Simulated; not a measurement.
## In2Se2 bilayer, AB: gap against displacement field D/eps0, fitted and tested on a withheld row

System: In2Se2 bilayer, AB, 4 Se and 4 In in the cell. Cell as run: a = 4.031, b = 4.031, c = 57.109 Å, angles 90.0, 90.0, 120.0°, 8 atoms. From the study “The In2Se2 bilayer (AB) between two gates”.

Method: plane-wave DFT, PBE-D3(BJ), built-in PAW; response to a displacement field between two gates. The program's warnings: xc potential rough in thin density. Spin-orbit coupling is left out, which matters for the bands of elements this heavy.

The smaller of the gaps on the path and on the k-mesh, counted as 0 under 0.03 eV.

Results; the value marked ? is withheld:

```tsv
displacement field D/eps0 (V/nm)	gap (eV)
-1.8095	1.0312
0	1.0440
0.90476	?
1.8095	1.0199
2.7143	0.9954
3.619	0.9641
```

**Question.** What gap should the row at displacement field D/eps0 = 0.90476 V/nm hold? Fit a suitable law to the other rows.

**Law.** A field shifts band edges to first order where they sit on different layers and to second order through mixing, so the gap is fitted as a parabola in the field. In symbols, E_g = c0 + c1 D + c2 D², with gap in eV.

**Fit.** Least squares on 5 rows gives c0 = 1.04305, c1 = -0.0030921 and c2 = -0.0052229.

```tsv
displacement field D/eps0 (V/nm)	computed	fit	computed − fit
-1.8095	1.0312	1.03154	-0.00034
0	1.0440	1.04305	0.00095
1.8095	1.0199	1.02035	-0.00045
2.7143	0.9954	0.99618	-0.00078
3.619	0.9641	0.96345	0.00065
```

The linear term is -0.00309 eV per V/nm and the quadratic one -0.00522 eV per (V/nm)².

**Prediction.** At displacement field D/eps0 = 0.90476 V/nm the law predicts 1.03598 eV. The computed value is 1.0364 eV, 0.00042 above the prediction (under 0.1 % of it). The row lies between fitted rows, so this is an interpolation. The miss is smaller than the rms residual of the fit, 0.00067.

Measured cost of this study's runs, whether or not they are used above (PBE-D3(BJ), InSe, 8 atoms, k-mesh 24×24×1, cutoff 420 eV), all on 4 threads of Arm Neoverse V1, shared host:

| run | runs | wall time |
| --- | --- | --- |
| SCF, bands and DOS | 3 | 3.6 to 4.1 min each |
| SCF and bands | 3 | 4 to 4.3 min each |

[Logs are printed without paths, hosts, clocks, repeated set-up lines and the standing remarks that a program may print on its own settings, such as how far it seeks lower states.]

[Hosts, paths, dates, database ids (printed as entryN), source tags and the programs' standing remarks are cut or masked in the printed files.]

[Maps of the electrostatic potential energy from the program leave out the sawtooth potential of an applied field or a dipole correction, so their vacuum need not be flat; planar profiles and work functions include it.]
